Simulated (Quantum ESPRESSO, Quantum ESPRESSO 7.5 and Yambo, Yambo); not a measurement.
# BaS (honeycomb monolayer): G0W0 with and without spin-orbit coupling

Wanted: the effect of spin-orbit coupling on the quasiparticle gap of BaS (honeycomb monolayer).

Main program and level: Quantum ESPRESSO 7.5 and Yambo 5.3.0; PBE and many-body steps on it, plane waves.

Report form: the programs' logs are mostly left out.

### Step 1. Starting point

The cell holds 2 atoms: 1 Ba and 1 S. Cell: a = 5.127 Å, b = 5.127 Å, c = 14.000 Å, α = 90.0°, β = 90.0°, γ = 120.0°. Vacuum lies along c.

The structure was relaxed with PBE. The runs that relaxed it are not among those shown. Spin-orbit coupling is left out unless a step names it.

### Step 2. Empty states on the mesh, 6×6×1 mesh, 180 bands

This step: Quantum ESPRESSO 7.5; DFT, PBE, plane waves, norm-conserving pseudopotentials.

The sums over transitions need many empty states on a uniform mesh; this step solves for them.

Contents of pw.in:

```
&control
  calculation = 'nscf'
  prefix = 'x'
  outdir = 'o'
  pseudo_dir = 'pseudo'
/
&system
  ibrav = 0
  nat = 2
  ntyp = 2
  ecutwfc = 40.0
  nbnd = 180
  force_symmorphic = .true.
/
&electrons
  conv_thr = 1e-9
  electron_maxstep = 80
  diago_full_acc = .true.
  diago_thr_init = 5e-6
/
ATOMIC_SPECIES
  Ba 137.33 Ba.upf
  S 32.06 S.upf
CELL_PARAMETERS angstrom
  5.1272411601 -0.0000000000 0.0000000000
  -2.5636205800 4.4403210960 0.0000000000
  0.0000000000 0.0000000000 14.0000000000
ATOMIC_POSITIONS crystal
  Ba 0.3333333333 0.6666666667 0.5000832951
  S 0.6666666667 0.3333333333 0.4999167049
K_POINTS automatic
  6 6 1 0 0 0
```

Launch:

```console
> OMP_NUM_THREADS=1 mpirun -n 4 pw.x -nk 4 -in pw.in > pw.out
```

Run time: 42 s. Hardware: 4 MPI ranks of Arm Neoverse V1, shared host; peak memory 0.79 GiB.

Numbers from this step:

```
gap                                                           : 2.381 eV
k of the valence top                                          : 0.3333, 0.3333, 0
k of the conduction bottom                                    : 0, 0, 0
least direct gap                                              : 2.651 eV
k points computed                                             : 7
lowest point of the top converged band, above the valence top : 38.05 eV
```

On this mesh the gap is 2.381 eV.

The density comes from a self-consistent run that is not shown.

### Step 3. Conversion and set-up

This step: Yambo 5.3.0; conversion and set-up on PBE, plane waves, norm-conserving pseudopotentials.

The states are converted to the many-body program's format and the q mesh is built.

Launch:

```console
> (cd o/x.save; p2y > p2y.log; mv SAVE ../..); yambo > setup.log
```

### Step 4. Scalar-relativistic

G0W0 replaces the xc potential by the self-energy, built once from these orbitals. Only a window of levels is corrected, while the sums run over the empty bands that the input names.

This step: G0W0 on PBE, plane waves, norm-conserving pseudopotentials.

Contents of gw1.in:

```
HF_and_locXC
gw0
dyson
ppa
em1d
rim_cut
rim_w
RandQpts= 3000000
RandGvec= 100 RL
CUTGeo= "slab z"
RandGvecW= 9 RL
EXXRLvcs= 40 Ry
VXCRLvcs= 160 Ry
Chimod= "HARTREE"
% BndsRnXp
 1 | 180 |
%
NGsBlkXp= 8 Ry
% LongDrXp
 1 | 1 | 0 |
%
% GbndRnge
 1 | 180 |
%
DysSolver= "n"
ExtendOut
PPAPntXp= 27.21138 eV
% QPkrange
 7 | 7 | 7 | 10 |
 1 | 1 | 7 | 10 |
%
```

Launch:

```console
> OMP_NUM_THREADS=1 mpirun -n 4 yambo -F gw1.in -J gw1 -C gw1 > gw1.log
```

This step gave:

| Quantity | Value |
| --- | --- |
| G0W0 gap on the points computed | 4.614 eV |
| starting gap on the mesh | 2.381 eV |
| k of the valence top | 0.3333, 0.3333, 0 |
| k of the conduction bottom | 0, 0, 0 |
| least direct G0W0 gap on the computed points | 5.047 eV |
| Z at the valence top | 0.8013 |
| Z at the conduction bottom | 0.8917 |

The gap on the mesh goes from 2.38 eV to 4.61 eV, a correction of +2.23 eV.

### Step 5. Empty states on the mesh, 6×6×1 mesh, 360 bands

This step: Quantum ESPRESSO 7.5; DFT, PBE with spin-orbit coupling, plane waves, norm-conserving pseudopotentials.

Changes to pw.in since step 2:

```diff
@@ -11,4 +11,6 @@
   ecutwfc = 40.0
-  nbnd = 180
+  nbnd = 360
   force_symmorphic = .true.
+  noncolin = .true.
+  lspinorb = .true.
 /
```

Launch:

```console
> OMP_NUM_THREADS=1 mpirun -n 4 pw.x -nk 4 -in pw.in > pw.out
```

Run time: 4.4 min. Hardware: 4 MPI ranks; peak memory 2.4 GiB; 18 min of CPU time.

This step gave:

```
gap                                                           : 2.317 eV
k of the valence top                                          : 0.3333, 0.3333, 0
k of the conduction bottom                                    : 0, 0, 0
least direct gap                                              : 2.653 eV
k points computed                                             : 7
lowest point of the top converged band, above the valence top : 37.99 eV
```

On this mesh the gap is 2.317 eV.

The density comes from a self-consistent run that is not shown, made with spin-orbit coupling and fully relativistic files.

### Step 6. Conversion and set-up

This step: Yambo 5.3.0; conversion and set-up on PBE with spin-orbit coupling, plane waves, norm-conserving pseudopotentials.

Launch:

```console
> (cd o/x.save; p2y > p2y.log; mv SAVE ../..); yambo > setup.log
```

### Step 7. With spin-orbit coupling

This step: G0W0 on PBE with spin-orbit coupling, plane waves, norm-conserving pseudopotentials.

Contents of gw3.in:

```
HF_and_locXC
gw0
dyson
ppa
em1d
rim_cut
rim_w
RandQpts= 3000000
RandGvec= 100 RL
CUTGeo= "slab z"
RandGvecW= 9 RL
EXXRLvcs= 40 Ry
VXCRLvcs= 160 Ry
Chimod= "HARTREE"
% BndsRnXp
 1 | 360 |
%
NGsBlkXp= 8 Ry
% LongDrXp
 1 | 1 | 0 |
%
% GbndRnge
 1 | 360 |
%
DysSolver= "n"
ExtendOut
PPAPntXp= 27.21138 eV
% QPkrange
 7 | 7 | 13 | 20 |
 1 | 1 | 13 | 20 |
%
```

Launch:

```console
> OMP_NUM_THREADS=1 mpirun -n 4 yambo -F gw3.in -J gw3 -C gw3 > gw3.log
```

Numbers from this step:

* G0W0 gap on the points computed: 4.538 eV
* starting gap on the mesh: 2.317 eV
* k of the valence top: 0.3333, 0.3333, 0
* k of the conduction bottom: 0, 0, 0
* least direct G0W0 gap on the computed points: 5.048 eV
* Z at the valence top: 0.8016
* Z at the conduction bottom: 0.8917

Against G0W0 in Yambo (6×6×1 mesh, 180 bands, screening to 108.8 eV, Godby-Needs plasmon pole), the gap moves by −0.077 eV.

### Step 8. The runs together

| run | mesh | bands | screening cutoff (eV) | DFT gap (eV) | gap on the mesh (eV) | direct (eV) |
| --- | --- | --- | --- | --- | --- | --- |
| scalar-relativistic | 6×6×1 | 180 | 108.8 | 2.381 | 4.614 | 5.047 |
| with spin-orbit coupling | 6×6×1 | 360 | 108.8 | 2.317 | 4.538 | 5.048 |

### Step 9. Results

* scalar-relativistic: 4.614 eV
* with spin-orbit coupling: 4.538 eV
* known limits: not at the basis limit; no spin-orbit coupling in some runs

**Reading.** With spin-orbit coupling: −0.077 eV against scalar-relativistic, −0.064 eV of it in the start. Bands and cutoff are finite, so the gap is not at the basis limit. The miss can reach some tenths of an eV and take either sign; the mesh is an error of its own. In the G0W0 runs levels were corrected at 2 k points alone, so a gap called «on the mesh» is the least over those, and an edge elsewhere would be missed.

[Paths, hosts, dates, memory and timing lines, banners, echoed tables and standing remarks are left out of the program output.]

[Logs are printed without paths, hosts, clocks, repeated set-up lines and the standing remarks that a program may print on its own settings, such as how far it seeks lower states.]

[Runs of the session that timed out or met a known fault of the program may be left out.]

[Hosts, paths, dates, database ids (printed as entryN), source tags and the programs' standing remarks are cut or masked in the printed files.]
